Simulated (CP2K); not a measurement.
# NEXAFS of hydroxyacetonitrile from linear-response TDDFT, part 3 of 3

Wanted: line positions and strengths at the C K and N K edges of hydroxyacetonitrile.

CP2K 2026.2; core excitations of hydroxyacetonitrile by linear-response TDDFT with core-valence separation.

So far. Step 8 (Another functional, N K edge): Against PBEh(45%) in aug-cc-pVDZ, the leading line moves by -15.34 eV, to 380.05 eV; the strength of N1's goes from 0.0547 to 0.0163, so the two may not be the same state. The next line of N1 over the strength cut lies 0.71 eV higher, against 0.53. Step 9 (GW2X on another functional, C K edge): Against PBEh(45%) in aug-cc-pVDZ, the leading lines move by +8.51 eV (C2, to 290.71) and +7.50 eV (C3, to 292.63).

### 10. Another basis, N K edge

Level of this step: core excitations by linear-response TDDFT with core-valence separation, all-electron GAPW, PBEh(45%) (CP2K).

Changed: basis from aug-cc-pVDZ to 6-31G*.

run.inp

```
&GLOBAL
  PROJECT mol
  RUN_TYPE ENERGY
  PRINT_LEVEL LOW
  PREFERRED_DIAG_LIBRARY SCALAPACK
&END GLOBAL
&FORCE_EVAL
  &DFT
    BASIS_SET_FILE_NAME EMSL_BASIS_SETS
    POTENTIAL_FILE_NAME POTENTIAL
    AUTO_BASIS RI_XAS MEDIUM
    CHARGE 0
    &MGRID
      CUTOFF 300
      REL_CUTOFF 50
      NGRIDS 5
    &END MGRID
    &QS
      METHOD GAPW
    &END QS
    &POISSON
      PERIODIC NONE
      PSOLVER WAVELET
    &END POISSON
    &SCF
      SCF_GUESS ATOMIC
      EPS_SCF 1.0E-07
      MAX_SCF 60
    &END SCF
    &XC
      &XC_FUNCTIONAL
        &HYB_GGA_XC_PBEH
          _BETA 0.45
        &END HYB_GGA_XC_PBEH
      &END XC_FUNCTIONAL
      &HF
        FRACTION 0.45
        &MEMORY
          MAX_MEMORY 4800
        &END MEMORY
      &END HF
    &END XC
    &XAS_TDP
      &DONOR_STATES
        DEFINE_EXCITED BY_INDEX
        ATOM_LIST 1
        STATE_TYPES 1s
        N_SEARCH 4
        LOCALIZE
      &END DONOR_STATES
      TAMM_DANCOFF T
      N_EXCITED 30
      GRID N 150 200
      &KERNEL
        RI_REGION 3
        &XC_FUNCTIONAL
          &HYB_GGA_XC_PBEH
            _BETA 0.45
          &END HYB_GGA_XC_PBEH
        &END XC_FUNCTIONAL
        &EXACT_EXCHANGE
          FRACTION 0.45
        &END EXACT_EXCHANGE
      &END KERNEL
    &END XAS_TDP
    &LOCALIZE
    &END LOCALIZE
  &END DFT
  &SUBSYS
    &CELL
      ABC 12 12 12
      PERIODIC NONE
    &END CELL
    &TOPOLOGY
      &CENTER_COORDINATES
      &END CENTER_COORDINATES
    &END TOPOLOGY
    &COORD
      N     2.183340   -0.562324    0.122900
      C     1.128398   -0.075728    0.054841
      C    -0.245933    0.436054   -0.025302
      O    -1.157090   -0.569383   -0.471771
      H    -0.294905    1.247125   -0.764342
      H    -0.530890    0.856891    0.954751
      H    -1.082920   -1.332636    0.128922
    &END COORD
    &KIND N
      BASIS_SET 6-31G*
      POTENTIAL ALL
    &END KIND
    &KIND C
      BASIS_SET 6-31G*
      POTENTIAL ALL
    &END KIND
    &KIND O
      BASIS_SET 6-31G*
      POTENTIAL ALL
    &END KIND
    &KIND H
      BASIS_SET 6-31G*
      POTENTIAL ALL
    &END KIND
  &END SUBSYS
&END FORCE_EVAL
```

The run is started by

```sh
OMP_NUM_THREADS=2 cp2k.psmp -i run.inp -o run.out
```

Numbers of over 12 decimals in the logs are rounded to 6 here.

Output:

```text
 [... SCF ...]
 Total energy:                                              -207.715255
 [...]
  # Start of calculations for donor state of type 1s for atom   1 of kind N
    The following localized MO(s) have been associated with the donor state(s)
    based on the overlap with the components of a minimal STO basis:
                                             Spin   MO index     overlap(sum)
                                                1          2          0.99610
    The next best overlap for spin 1 is 0.00000 for MO with index    1
    Mulliken population analysis retricted to the associated MO(s) yields:
                                                  Spin  MO index     charge
                                                     1         2      0.996
    Calculations done:
    First singlet XAS excitation energy (eV):                395.473802
  !===========================================================================!
  !     End of TDDFPT driven X-rays absorption spectroscopy calculations      !
  !===========================================================================!
 ENERGY| Total FORCE_EVAL ( QS ) energy [hartree]           -207.715255
```

Wall time 28 s (2 threads of Arm Neoverse V1, shared host); peak memory 1 GiB; 43 s of CPU time.

Against PBEh(45%) in aug-cc-pVDZ, the leading line moves by +0.08 eV, to 395.47 eV.

```
            atom  energy (eV)  states  strength, one atom
N1 (bonded to C)       395.47       1              0.0542
                       395.98       1              0.0537
                       401.24       1              0.0081
                       402.85       1              0.0024
```

### 11. Another basis, C K edge

Changed: basis from aug-cc-pVDZ to aug-pc-1.

run.inp

```
&GLOBAL
  PROJECT mol
  RUN_TYPE ENERGY
  PRINT_LEVEL LOW
  PREFERRED_DIAG_LIBRARY SCALAPACK
&END GLOBAL
&FORCE_EVAL
  &DFT
    BASIS_SET_FILE_NAME EMSL_BASIS_SETS
    POTENTIAL_FILE_NAME POTENTIAL
    AUTO_BASIS RI_XAS MEDIUM
    CHARGE 0
    &MGRID
      CUTOFF 300
      REL_CUTOFF 50
      NGRIDS 5
    &END MGRID
    &QS
      METHOD GAPW
    &END QS
    &POISSON
      PERIODIC NONE
      PSOLVER WAVELET
    &END POISSON
    &SCF
      SCF_GUESS ATOMIC
      EPS_SCF 1.0E-07
      MAX_SCF 60
    &END SCF
    &XC
      &XC_FUNCTIONAL
        &HYB_GGA_XC_PBEH
          _BETA 0.45
        &END HYB_GGA_XC_PBEH
      &END XC_FUNCTIONAL
      &HF
        FRACTION 0.45
        &MEMORY
          MAX_MEMORY 4800
        &END MEMORY
      &END HF
    &END XC
    &XAS_TDP
      &DONOR_STATES
        DEFINE_EXCITED BY_INDEX
        ATOM_LIST 2 3
        STATE_TYPES 1s 1s
        N_SEARCH 4
        LOCALIZE
      &END DONOR_STATES
      TAMM_DANCOFF T
      N_EXCITED 30
      GRID C 150 200
      &KERNEL
        RI_REGION 3
        &XC_FUNCTIONAL
          &HYB_GGA_XC_PBEH
            _BETA 0.45
          &END HYB_GGA_XC_PBEH
        &END XC_FUNCTIONAL
        &EXACT_EXCHANGE
          FRACTION 0.45
        &END EXACT_EXCHANGE
      &END KERNEL
    &END XAS_TDP
    &LOCALIZE
    &END LOCALIZE
  &END DFT
  &SUBSYS
    &CELL
      ABC 12 12 12
      PERIODIC NONE
    &END CELL
    &TOPOLOGY
      &CENTER_COORDINATES
      &END CENTER_COORDINATES
    &END TOPOLOGY
    &COORD
      N     2.183340   -0.562324    0.122900
      C     1.128398   -0.075728    0.054841
      C    -0.245933    0.436054   -0.025302
      O    -1.157090   -0.569383   -0.471771
      H    -0.294905    1.247125   -0.764342
      H    -0.530890    0.856891    0.954751
      H    -1.082920   -1.332636    0.128922
    &END COORD
    &KIND N
      BASIS_SET aug-pc-1
      POTENTIAL ALL
    &END KIND
    &KIND C
      BASIS_SET aug-pc-1
      POTENTIAL ALL
    &END KIND
    &KIND O
      BASIS_SET aug-pc-1
      POTENTIAL ALL
    &END KIND
    &KIND H
      BASIS_SET aug-pc-1
      POTENTIAL ALL
    &END KIND
  &END SUBSYS
&END FORCE_EVAL
```

Output:

```text
 [... SCF ...]
 Total energy:                                              -207.697658
 [...]
  # Start of calculations for donor state of type 1s for atom   2 of kind C
    The following localized MO(s) have been associated with the donor state(s)
    based on the overlap with the components of a minimal STO basis:
                                             Spin   MO index     overlap(sum)
                                                1          4          0.99317
[...]
Mulliken population analysis retricted to the associated MO(s) yields:
                                                  Spin  MO index     charge
                                                     1         3      0.997
    Calculations done:
    First singlet XAS excitation energy (eV):                284.884131
  !===========================================================================!
  !     End of TDDFPT driven X-rays absorption spectroscopy calculations      !
  !===========================================================================!
 ENERGY| Total FORCE_EVAL ( QS ) energy [hartree]           -207.697658
```

Elapsed: 48 s, on 2 threads; peak memory 1.2 GiB; 79 s of CPU time.

Against PBEh(45%) in aug-cc-pVDZ, the leading lines move by -0.31 eV (C2, to 281.89) and -0.25 eV (C3, to 284.88); the strength of C2's goes from 0.0491 to 0.0518.

```csv
atom,energy (eV),states,"strength, one atom"
C2 (bonded to C and N),281.89,1,0.0518
,282.21,1,0.0600
,285.72,1,0.0051
,286.51,1,0.0018
"C3 (bonded to C, O and 2 H)",284.88,1,0.0245
,286.13,1,0.0105
,286.30,1,0.0051
,287.02,1,0.0157
```

### 12. The C K edge level by level

```
           level  exact exchange (%)  C2 (eV)  C3 (eV)
            PBE0                  25   276.76   278.92
       PBEh(45%)                  45   282.20   285.13
     PBE0 + GW2X                  25   290.71   292.63
PBEh(45%) + GW2X                  45   288.96   291.68
```

Leading lines.

### 13. The N K edge level by level

| level | exact exchange (%) | N1 (eV) |
| --- | --- | --- |
| PBE | 0 | 380.05 |
| PBEh(45%) | 45 | 395.39 |
| PBEh(45%) + GW2X | 45 | 400.95 |

Leading lines.

### 14. Results

| Quantity | Value |
| --- | --- |
| C 1s ionisation energy, PBEh(45%) + GW2X | C2 294.25 and C3 295.56 eV |
| N 1s ionisation energy, PBEh(45%) + GW2X | N1 406.64 eV |
| C K edge, leading lines, PBEh(45%) + GW2X | C2 288.96 eV and C3 291.68 eV |
| N K edge, leading lines, PBEh(45%) + GW2X | N1 400.95 eV |

In words: With GW2X the ionisation energy of C2 follows the functional less (294.00 and 294.25 eV) than the term value does (3.29 and 5.29 eV). At the C K edge the leading line of C2 moves from 276.8 eV (PBE0) to 282.2 eV (PBEh(45%)); with GW2X it lies at 290.7 eV (PBE0) and 289.0 eV (PBEh(45%)). At PBEh(45%) + GW2X the leading lines run from C2 (bonded to C and N) to C3 (bonded to C, O and 2 H) over 2.72 eV. At the N K edge the leading line of N1 moves from 380.1 eV (PBE) to 395.4 eV (PBEh(45%)); with GW2X it lies at 400.9 eV (PBEh(45%)). Lines are vertical, at one geometry, with no vibrational structure. GW2X ionisation energies and lines can be off by 1 to 2 eV either way, and a good line position may hide errors that cancel. These values hold no scalar relativity, about 0.1 eV for C 1s. Rydberg lines, and the discretised continuum above threshold, depend on the basis and the box.

[Banner, clock and machine lines of the logs are left out without a mark of their own.]

[Logs are printed without paths, hosts, clocks, repeated set-up lines and the standing remarks that a program may print on its own settings, such as how far it seeks lower states.]

[Hosts, paths, dates, database ids (printed as entryN), source tags and the programs' standing remarks are cut or masked in the printed files.]
